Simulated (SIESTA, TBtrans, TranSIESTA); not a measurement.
# Rh chain with one bond drawn out by 2.0 Å: electron transport, part 3 of 4

Wanted: T(E) and the current-voltage curve of Rh chain with one bond drawn out by 2.0 Å. The current runs along the third cell vector; the first and last atoms are layers of the leads.

SIESTA 5.4.2, TranSIESTA 5.4.2 and TBtrans 5.4.2; PBE, numerical atomic orbitals (SZP), PseudoDojo norm-conserving files converted to PSML; Green functions with half-infinite leads (the session's first sound run).

So far, transmission at the Fermi level: step 4 (T(E) at 0 V, case first run) 0.405. Also open channels of the lead: step 4 5.99.

### 6. Transmission and current under bias, bias 0.25 V

This step: PBE, numerical atomic orbitals (SZP), PseudoDojo norm-conserving files converted to PSML; open system by non-equilibrium Green functions (TBtrans 5.4.2).

The transmission is formed anew from the Hamiltonian under bias, and the current is its integral weighted by the difference of the leads' Fermi functions.

TBT.fdf

```
TS.Voltage 0.25 eV
%block TBT.k
  1 0 0 0.0
  0 1 0 0.0
  0 0 1 0.0
%endblock TBT.k
%block TBT.Contour.line
  from -2.0125 eV to 2.0125 eV
  delta 0.025 eV
  method mid-rule
%endblock TBT.Contour.line
TBT.T.Bulk true
TBT.DOS.Gf true
TBT.T.Eig 3
TBT.Elecs.Eta 0.0001 eV
TBT.DOS.A true
TBT.Current.Orb true
%include DEV.fdf
```

Run with:

```console
> OMP_NUM_THREADS=1 mpirun -n 4 tbtrans TBT.fdf > main.tbt0.25.out
```

Log:

```text
[set-up: chosen lines alone; mixer, timer, moment and ruler lines and repeats of a warning are left out throughout]
                           *  WELCOME TO TBtrans  *
reinit: Reading from file TBT.fdf
reinit: System Label: DEV
tbt: Number of transport k-points = 1
tbt: Electronic temperature (reference)             =  300.0000 K
tbt: Voltage                                        =    0.2500 Volts
tbt:           >> Electrodes <<
tbt: >> Left
tbt:   Chemical shift                               =    0.125000 eV
tbt:   Electronic temperature                       =  300.000000 K
tbt:   Electrode self-energy imaginary Eta          =  0.1000E-03 eV
tbt: >> Right
tbt:   Chemical shift                               =   -0.125000 eV
tbt:   Electronic temperature                       =  300.000000 K
tbt:   Electrode self-energy imaginary Eta          =  0.1000E-03 eV
ts:              >> TBtrans contour <<
 Left principal cell is perfect!
 Right principal cell is perfect!
Region (4): [A]-device
  [ 5 -- 8 ]
  [ 1 -- 4 ]
  [ 5 -- 7 ]
  [ 9 -- 12 ]
  [ 6 -- 8 ]
Region (3): [TRI] device region
tbt: [memory] sum of electrode and sparse: 503.172 kB
tbt: Estimated file size of DEV.TBT.nc: 1.229 MB
[...]
Currents (ensure entire Fermi function window):
Left -> Right, V [V] / I [A]: 0.250000     V / 0.390734E-05 A
Left -> Right, V [V] / P [W]: 0.250000     V / -.470628E-06 W
```

The job ended after 1.9 s (4 MPI ranks of Arm Neoverse N1, shared host; peak memory 0.19 GiB).

Numbers from this step:

```yaml
transmission_at_the_fermi_level: 0.4033
current: 7.81e-6 A, both spins
```

One spin; bias 0.25 V. Transmission against energy, zero at the mean Fermi level:

```tsv
energy (eV)	transmission
-2.000	0.0166
-1.800	0.0195
-1.600	0.0233
-1.400	0.0294
-1.200	0.0684
-1.000	0.184
-0.800	0.227
-0.600	0.266
-0.400	0.308
-0.200	0.354
0.000	0.403
0.200	0.453
0.400	0.502
0.600	0.547
0.800	0.587
1.000	0.618
1.200	0.655
1.400	0.696
1.600	0.737
1.800	0.777
2.000	0.816
```

The current is 7.81 μA for both spins, so I/V is 0.403 G0. TBtrans prints one spin, half of that. By hand: Landauer's sum over the window from -0.125 to 0.125 eV: T at five even points is 0.373, 0.388, 0.403, 0.419, 0.435, Simpson's rule gives a mean of 0.403, and I ≈ 77.48 µS × 0.403 × 0.25 V = 7.81 μA, with sharp Fermi edges.

### 7. Self-consistent junction under bias, bias 0.5 V

This step: PBE, numerical atomic orbitals (SZP), PseudoDojo norm-conserving files converted to PSML; open system by non-equilibrium Green functions (TranSIESTA 5.4.2).

The bias moves on to 0.5 V from the last converged density.

DEV.fdf

```
SystemLabel DEV
NumberOfAtoms 12
NumberOfSpecies 1
%block ChemicalSpeciesLabel
  1 45 Rh
%endblock ChemicalSpeciesLabel
LatticeConstant 1.0 Ang
%block LatticeVectors
  9.000000 0.000000 0.000000
  0.000000 9.000000 0.000000
  0.000000 0.000000 29.600000
%endblock LatticeVectors
AtomicCoordinatesFormat Ang
%block AtomicCoordinatesAndAtomicSpecies
  4.500000 4.500000 1.150000 1
  4.500000 4.500000 3.450000 1
  4.500000 4.500000 5.750000 1
  4.500000 4.500000 8.050000 1
  4.500000 4.500000 10.350000 1
  4.500000 4.500000 12.650000 1
  4.500000 4.500000 16.950000 1
  4.500000 4.500000 19.250000 1
  4.500000 4.500000 21.550000 1
  4.500000 4.500000 23.850000 1
  4.500000 4.500000 26.150000 1
  4.500000 4.500000 28.450000 1
%endblock AtomicCoordinatesAndAtomicSpecies
XC.Functional GGA
XC.Authors PBE
PAO.BasisSize SZP
PAO.EnergyShift 0.01 Ry
PAO.SplitNorm 0.15
Mesh.Cutoff 300 Ry
ElectronicTemperature 300 K
Spin non-polarized
MaxSCFIterations 120
SCF.MustConverge true
SCF.DM.Tolerance 0.002
SCF.H.Tolerance 0.03 eV
TS.SCF.DM.Tolerance 0.0001
TS.SCF.H.Tolerance 3.675e-04 Ry
SCF.Mixer.Method Pulay
SCF.Mixer.Weight 0.1
SCF.Mixer.History 4
WriteMullikenPop 1
%block kgrid.MonkhorstPack
  1 0 0 0.0
  0 1 0 0.0
  0 0 6 0.0
%endblock kgrid.MonkhorstPack
%block TS.Elecs
  Left
  Right
%endblock TS.Elecs
%block TS.Elec.Left
  HS ELEC.TSHS
  DM-init bulk
  chemical-potential Left
  semi-inf-direction -A3
  electrode-position 1
  bulk true
  Eta 0.0001 eV
  Out-of-core true
  tbt.Out-of-core false
%endblock TS.Elec.Left
%block TS.Elec.Right
  HS ELEC.TSHS
  DM-init bulk
  chemical-potential Right
  semi-inf-direction +A3
  electrode-position end -1
  bulk true
  Eta 0.0001 eV
  Out-of-core true
  tbt.Out-of-core false
%endblock TS.Elec.Right
%block TS.ChemPots
  Left
  Right
%endblock TS.ChemPots
%block TS.ChemPot.Left
  mu V/2
  contour.eq
    begin
      C-Left
      T-Left
    end
%endblock TS.ChemPot.Left
%block TS.Contour.C-Left
  part circle
  from -100.0 eV + V/2 to -10 kT + V/2
  points 40
  method g-legendre
%endblock TS.Contour.C-Left
%block TS.Contour.T-Left
  part tail
  from prev to inf
  points 10
  method g-fermi
%endblock TS.Contour.T-Left
%block TS.ChemPot.Right
  mu -V/2
  contour.eq
    begin
      C-Right
      T-Right
    end
%endblock TS.ChemPot.Right
%block TS.Contour.C-Right
  part circle
  from -100.0 eV - V/2 to -10 kT - V/2
  points 40
  method g-legendre
%endblock TS.Contour.C-Right
%block TS.Contour.T-Right
  part tail
  from prev to inf
  points 10
  method g-fermi
%endblock TS.Contour.T-Right
TS.Elecs.Neglect.Principal true
TS.Contours.Eq.Pole 2.5 eV
%block TS.Contours.nEq
  neq
%endblock TS.Contours.nEq
%block TS.Contour.nEq.neq
  part line
  from -|V|/2 - 5 kT to |V|/2 + 5 kT
  delta 0.02 eV
  method mid-rule
%endblock TS.Contour.nEq.neq
SaveElectrostaticPotential true
DM.UseSaveDM true
SolutionMethod transiesta
TS.Voltage 0.5 eV
TS.SCF.dQ.Converge false
TS.Contours.nEq.Eta 0.005 eV
```

Run with:

```console
> OMP_NUM_THREADS=1 mpirun -n 4 siesta DEV.fdf > main.scf0.5.out
```

Log:

```text
[...]
initatomlists: Number of atoms, orbitals, and projectors:     12   156   216
siesta: k-grid: Number of k-points = 4
ts: Voltage                                         =    0.5000 Volts
Attempting to read DM, EDM from TSDE file... Succeeded...
InitMesh: MESH = 96 x 96 x 320 = 2949120
[...]
iscf     Eharris(eV)        E_KS(eV)     FreeEng(eV)     dDmax    Ef(eV) dHmax(eV)
[...]
ts-scf:   63   -48320.894013   -48320.892011   -48320.892011  0.000144 -4.281704  0.009312
ts-q:    67.137    67.245     0.792    67.245     0.801 -0.245E-01
[...]
ts-q:    67.138    67.245     0.792    67.245     0.801 -0.240E-01
ts-scf:   66   -48320.891895   -48320.891849   -48320.891849  0.000029 -4.281704  0.003331
[...]
SCF Convergence by DM+H criterion
max |DM_out - DM_in|         :     0.0000292554
max |H_out - H_in|      (eV) :     0.0033307845
     Q(TS) - Q(dev)          :    -0.0240158348
SCF cycle converged after 66 iterations
Total charge                  [Q]  :    203.97598
Excess charge                [dQ]  : -2.40158E-02
siesta:         Total =  -38231.721117
siesta:         Fermi =      -4.281704
dhscf: Vacuum level (max, mean) =    0.332960   -0.073431 eV
Job completed
```

Wall time 75 s (4 MPI ranks); peak memory 1 GiB.

Electrostatic, mean over the points within 1.5 Å of the atoms' projections. Table of potential energy less that at 0 V, bias 0.5 V by z:

```tsv
z (Å)	potential energy less that at 0 V, bias 0.5 V (eV)
0	0.250
1	0.243
2	0.237
3	0.230
4	0.224
5	0.219
6	0.217
7	0.221
8	0.225
9	0.220
10	0.219
11	0.185
12	0.221
13	0.242
14	0.125
15	-0.0342
16	-0.181
17	-0.250
18	-0.192
19	-0.206
20	-0.214
21	-0.227
22	-0.229
23	-0.222
24	-0.220
25	-0.223
26	-0.229
27	-0.235
28	-0.241
29	-0.248
```

The open region is not held to a fixed charge; it ends 0.024 electron under neutrality, which is small.

### 8. Transmission and current under bias, bias 0.5 V

This step: PBE, numerical atomic orbitals (SZP), PseudoDojo norm-conserving files converted to PSML; open system by non-equilibrium Green functions (TBtrans 5.4.2).

TBT.fdf, as its differences from that of step 6:

```diff
@@ -1,2 +1,2 @@
-TS.Voltage 0.25 eV
+TS.Voltage 0.5 eV
 %block TBT.k
```

Run with:

```console
> OMP_NUM_THREADS=1 mpirun -n 4 tbtrans TBT.fdf > main.tbt0.5.out
```

Log:

```text
[set-up: chosen lines alone; mixer, timer, moment and ruler lines and repeats of a warning are left out throughout]
                           *  WELCOME TO TBtrans  *
reinit: Reading from file TBT.fdf
reinit: System Label: DEV
tbt: Number of transport k-points = 1
tbt: Electronic temperature (reference)             =  300.0000 K
tbt: Voltage                                        =    0.5000 Volts
tbt:           >> Electrodes <<
tbt: >> Left
tbt:   Chemical shift                               =    0.250000 eV
tbt:   Electronic temperature                       =  300.000000 K
[...]
tbt:   Chemical shift                               =   -0.250000 eV
tbt:   Electronic temperature                       =  300.000000 K
tbt:   Electrode self-energy imaginary Eta          =  0.1000E-03 eV
ts:              >> TBtrans contour <<
 Left principal cell is perfect!
 Right principal cell is perfect!
Region (4): [A]-device
  [ 5 -- 8 ]
  [ 1 -- 4 ]
  [ 5 -- 7 ]
  [ 9 -- 12 ]
  [ 6 -- 8 ]
Region (3): [TRI] device region
tbt: [memory] sum of electrode and sparse: 503.172 kB
tbt: Estimated file size of DEV.TBT.nc: 1.229 MB
[...]
Currents (ensure entire Fermi function window):
Left -> Right, V [V] / I [A]: 0.500000     V / 0.775565E-05 A
Left -> Right, V [V] / P [W]: 0.500000     V / -.182894E-05 W
```

It took 1.9 s on 4 MPI ranks; peak memory 0.19 GiB.

One spin; bias 0.5 V. Table of transmission by energy, zero at the mean Fermi level:

```tsv
energy (eV)	transmission
-2.000	0.0165
-1.900	0.0179
-1.800	0.0195
-1.700	0.0214
-1.600	0.0236
-1.500	0.0267
-1.400	0.0440
-1.300	0.0572
-1.200	0.0692
-1.100	0.0823
-1.000	0.101
-0.900	0.226
-0.800	0.241
-0.700	0.254
-0.600	0.269
-0.500	0.287
-0.400	0.307
-0.300	0.329
-0.200	0.351
-0.100	0.375
0.000	0.400
0.100	0.425
0.200	0.450
0.300	0.475
0.400	0.500
0.500	0.523
0.600	0.545
0.700	0.565
0.800	0.584
0.900	0.595
1.000	0.616
1.100	0.637
1.200	0.658
1.300	0.678
1.400	0.698
1.500	0.718
1.600	0.738
1.700	0.758
1.800	0.778
1.900	0.797
2.000	0.816
```

The current is 15.5 μA for both spins, so I/V is 0.400 G0. TBtrans prints one spin, half of that.

### 9. Self-consistent junction under bias, bias 0.75 V

This step: PBE, numerical atomic orbitals (SZP), PseudoDojo norm-conserving files converted to PSML; open system by non-equilibrium Green functions (TranSIESTA 5.4.2).

The bias moves on to 0.75 V from the last converged density.

DEV.fdf, as its differences from that of step 7:

```diff
@@ -134,3 +134,3 @@
 SolutionMethod transiesta
-TS.Voltage 0.5 eV
+TS.Voltage 0.75 eV
 TS.SCF.dQ.Converge false
```

Run with:

```console
> OMP_NUM_THREADS=1 mpirun -n 4 siesta DEV.fdf > main.scf0.75.out
```

Log:

```text
[...]
initatomlists: Number of atoms, orbitals, and projectors:     12   156   216
siesta: k-grid: Number of k-points = 4
ts: Voltage                                         =    0.7500 Volts
Attempting to read DM, EDM from TSDE file... Succeeded...
InitMesh: MESH = 96 x 96 x 320 = 2949120
[...]
iscf     Eharris(eV)        E_KS(eV)     FreeEng(eV)     dDmax    Ef(eV) dHmax(eV)
[...]
ts-scf:   65   -48320.830933   -48320.831147   -48320.831147  0.000027 -4.281704  0.005387
ts-q:    67.139    67.245     0.789    67.245     0.801 -0.247E-01
[...]
ts-q:    67.139    67.245     0.789    67.245     0.801 -0.250E-01
ts-scf:   68   -48320.831504   -48320.831182   -48320.831182  0.000088 -4.281704  0.000548
[...]
SCF Convergence by DM+H criterion
max |DM_out - DM_in|         :     0.0000880897
max |H_out - H_in|      (eV) :     0.0005478128
     Q(TS) - Q(dev)          :    -0.0250403264
SCF cycle converged after 68 iterations
Total charge                  [Q]  :    203.97496
Excess charge                [dQ]  : -2.50403E-02
siesta:         Total =  -38231.660450
siesta:         Fermi =      -4.281704
dhscf: Vacuum level (max, mean) =    0.457960   -0.074896 eV
Job completed
```

Run time: 78 s. Hardware: 4 MPI ranks; peak memory 1 GiB.

Electrostatic, mean over the points within 1.5 Å of the atoms' projections. Table of potential energy less that at 0 V, bias 0.75 V by z:

```tsv
z (Å)	potential energy less that at 0 V, bias 0.75 V (eV)
0	0.375
1	0.365
2	0.355
3	0.345
4	0.336
5	0.329
6	0.325
7	0.329
8	0.335
9	0.329
10	0.326
11	0.274
12	0.330
13	0.362
14	0.186
15	-0.0544
16	-0.276
17	-0.379
18	-0.294
19	-0.313
20	-0.322
21	-0.343
22	-0.346
23	-0.335
24	-0.332
25	-0.337
26	-0.344
27	-0.352
28	-0.362
29	-0.371
```

The open region is not held to a fixed charge; it ends 0.025 electron under neutrality, which is small.

### 10. Transmission and current under bias, bias 0.75 V

This step: PBE, numerical atomic orbitals (SZP), PseudoDojo norm-conserving files converted to PSML; open system by non-equilibrium Green functions (TBtrans 5.4.2).

TBT.fdf, as its differences from that of step 8:

```diff
@@ -1,2 +1,2 @@
-TS.Voltage 0.5 eV
+TS.Voltage 0.75 eV
 %block TBT.k
```

Run with:

```console
> OMP_NUM_THREADS=1 mpirun -n 4 tbtrans TBT.fdf > main.tbt0.75.out
```

Log:

```text
[set-up: chosen lines alone; mixer, timer, moment and ruler lines and repeats of a warning are left out throughout]
                           *  WELCOME TO TBtrans  *
reinit: Reading from file TBT.fdf
reinit: System Label: DEV
tbt: Number of transport k-points = 1
tbt: Electronic temperature (reference)             =  300.0000 K
tbt: Voltage                                        =    0.7500 Volts
tbt:           >> Electrodes <<
tbt: >> Left
tbt:   Chemical shift                               =    0.375000 eV
tbt:   Electronic temperature                       =  300.000000 K
[...]
tbt:   Chemical shift                               =   -0.375000 eV
tbt:   Electronic temperature                       =  300.000000 K
tbt:   Electrode self-energy imaginary Eta          =  0.1000E-03 eV
ts:              >> TBtrans contour <<
 Left principal cell is perfect!
 Right principal cell is perfect!
Region (4): [A]-device
  [ 5 -- 8 ]
  [ 1 -- 4 ]
  [ 5 -- 7 ]
  [ 9 -- 12 ]
  [ 6 -- 8 ]
Region (3): [TRI] device region
tbt: [memory] sum of electrode and sparse: 503.172 kB
tbt: Estimated file size of DEV.TBT.nc: 1.229 MB
[...]
Currents (ensure entire Fermi function window):
Left -> Right, V [V] / I [A]: 0.750000     V / 0.115165E-04 A
Left -> Right, V [V] / P [W]: 0.750000     V / -.397521E-05 W
```

It took 1.9 s on 4 MPI ranks; peak memory 0.19 GiB.

One spin; bias 0.75 V. The transmission by energy, zero at the mean Fermi level:

```tsv
energy (eV)	transmission
-2.000	0.0165
-1.900	0.0179
-1.800	0.0195
-1.700	0.0216
-1.600	0.0245
-1.500	0.0395
-1.400	0.0499
-1.300	0.0601
-1.200	0.0706
-1.100	0.0819
-1.000	0.0952
-0.900	0.114
-0.800	0.284
-0.700	0.276
-0.600	0.279
-0.500	0.291
-0.400	0.307
-0.300	0.326
-0.200	0.347
-0.100	0.370
0.000	0.394
0.100	0.419
0.200	0.445
0.300	0.471
0.400	0.496
0.500	0.519
0.600	0.541
0.700	0.562
0.800	0.576
0.900	0.598
1.000	0.619
1.100	0.640
1.200	0.661
1.300	0.681
1.400	0.701
1.500	0.721
1.600	0.740
1.700	0.760
1.800	0.779
1.900	0.798
2.000	0.817
```

The current is 23.0 μA for both spins, so I/V is 0.396 G0. TBtrans prints one spin, half of that.

### 11. Transmission and current under bias, bias 1 V

The self-consistent run for this step, of the same form as before, is left out; it ended after 58 cycles with 0.026 electron out of balance.

TBT.fdf, as its differences from that of step 10:

```diff
@@ -1,2 +1,2 @@
-TS.Voltage 0.75 eV
+TS.Voltage 1.0 eV
 %block TBT.k
```

Run with:

```console
> OMP_NUM_THREADS=1 mpirun -n 4 tbtrans TBT.fdf > main.tbt1.out
```

Log:

```text
[set-up: chosen lines alone; mixer, timer, moment and ruler lines and repeats of a warning are left out throughout]
                           *  WELCOME TO TBtrans  *
reinit: Reading from file TBT.fdf
reinit: System Label: DEV
tbt: Number of transport k-points = 1
tbt: Electronic temperature (reference)             =  300.0000 K
tbt: Voltage                                        =    1.0000 Volts
tbt:           >> Electrodes <<
tbt: >> Left
tbt:   Chemical shift                               =    0.500000 eV
tbt:   Electronic temperature                       =  300.000000 K
[...]
tbt:   Chemical shift                               =   -0.500000 eV
tbt:   Electronic temperature                       =  300.000000 K
tbt:   Electrode self-energy imaginary Eta          =  0.1000E-03 eV
ts:              >> TBtrans contour <<
 Left principal cell is perfect!
 Right principal cell is perfect!
Region (4): [A]-device
  [ 5 -- 8 ]
  [ 1 -- 4 ]
  [ 5 -- 7 ]
  [ 9 -- 12 ]
  [ 6 -- 8 ]
Region (3): [TRI] device region
tbt: [memory] sum of electrode and sparse: 503.172 kB
tbt: Estimated file size of DEV.TBT.nc: 1.229 MB
[...]
Currents (ensure entire Fermi function window):
Left -> Right, V [V] / I [A]:  1.00000     V / 0.152308E-04 A
Left -> Right, V [V] / P [W]:  1.00000     V / -.687012E-05 W
```

It took 1.9 s on 4 MPI ranks; peak memory 0.2 GiB.

One spin; bias 1 V. The transmission by energy, zero at the mean Fermi level:

```tsv
energy (eV)	transmission
-2.000	0.0164
-1.800	0.0197
-1.600	0.0355
-1.400	0.0532
-1.200	0.0723
-1.000	0.0940
-0.800	0.127
-0.675	0.367
-0.600	0.313
-0.400	0.308
-0.200	0.341
0.000	0.386
0.200	0.437
0.400	0.489
0.600	0.536
0.800	0.578
1.000	0.623
1.200	0.665
1.400	0.705
1.600	0.743
1.800	0.781
2.000	0.819
```

The current is 30.5 μA for both spins, so I/V is 0.393 G0. TBtrans prints one spin, half of that. By hand: Landauer's sum over the window from -0.5 to 0.5 eV: T at five even points is 0.302, 0.332, 0.386, 0.451, 0.514, Simpson's rule gives a mean of 0.393, and I ≈ 77.48 µS × 0.393 × 1 V = 30.5 μA, with sharp Fermi edges.

### 12. Transmission and current under bias, bias 1.25 V

The self-consistent run for this step, of the same form as before, is left out; it ended after 51 cycles with 0.035 electron out of balance.

TBT.fdf, as its differences from that of step 11:

```diff
@@ -1,2 +1,2 @@
-TS.Voltage 1.0 eV
+TS.Voltage 1.25 eV
 %block TBT.k
```

Run with:

```console
> OMP_NUM_THREADS=1 mpirun -n 4 tbtrans TBT.fdf > main.tbt1.25.out
```

Log:

```text
[set-up: chosen lines alone; mixer, timer, moment and ruler lines and repeats of a warning are left out throughout]
                           *  WELCOME TO TBtrans  *
reinit: Reading from file TBT.fdf
reinit: System Label: DEV
tbt: Number of transport k-points = 1
tbt: Electronic temperature (reference)             =  300.0000 K
tbt: Voltage                                        =    1.2500 Volts
tbt:           >> Electrodes <<
tbt: >> Left
tbt:   Chemical shift                               =    0.625000 eV
tbt:   Electronic temperature                       =  300.000000 K
[...]
tbt:   Chemical shift                               =   -0.625000 eV
tbt:   Electronic temperature                       =  300.000000 K
tbt:   Electrode self-energy imaginary Eta          =  0.1000E-03 eV
ts:              >> TBtrans contour <<
 Left principal cell is perfect!
 Right principal cell is perfect!
Region (4): [A]-device
  [ 5 -- 8 ]
  [ 1 -- 4 ]
  [ 5 -- 7 ]
  [ 9 -- 12 ]
  [ 6 -- 8 ]
Region (3): [TRI] device region
tbt: [memory] sum of electrode and sparse: 503.172 kB
tbt: Estimated file size of DEV.TBT.nc: 1.229 MB
[...]
Currents (ensure entire Fermi function window):
Left -> Right, V [V] / I [A]:  1.25000     V / 0.194997E-04 A
Left -> Right, V [V] / P [W]:  1.25000     V / -.111767E-04 W
```

Wall time 1.9 s (4 MPI ranks); peak memory 0.2 GiB.

One spin; bias 1.25 V. Table of transmission by energy, zero at the mean Fermi level:

```tsv
energy (eV)	transmission
-2.000	0.0164
-1.800	0.0244
-1.600	0.0397
-1.400	0.0563
-1.200	0.0748
-1.000	0.0951
-0.800	0.122
-0.600	0.228
-0.575	0.953
-0.400	0.310
-0.200	0.330
0.000	0.374
0.200	0.427
0.400	0.483
0.600	0.533
0.800	0.585
1.000	0.631
1.200	0.672
1.400	0.710
1.600	0.748
1.800	0.785
2.000	0.821
```

The current is 39.0 μA for both spins, so I/V is 0.403 G0. TBtrans prints one spin, half of that.

(Continued in part 4 of 4.)

[Logs are printed without paths, hosts, clocks, repeated set-up lines and the standing remarks that a program may print on its own settings, such as how far it seeks lower states.]

[Hosts, paths, dates, database ids (printed as entryN), source tags and the programs' standing remarks are cut or masked in the printed files.]

[The hand estimate by Mott's formula is printed only where it lies within 25 % of the full integral.]
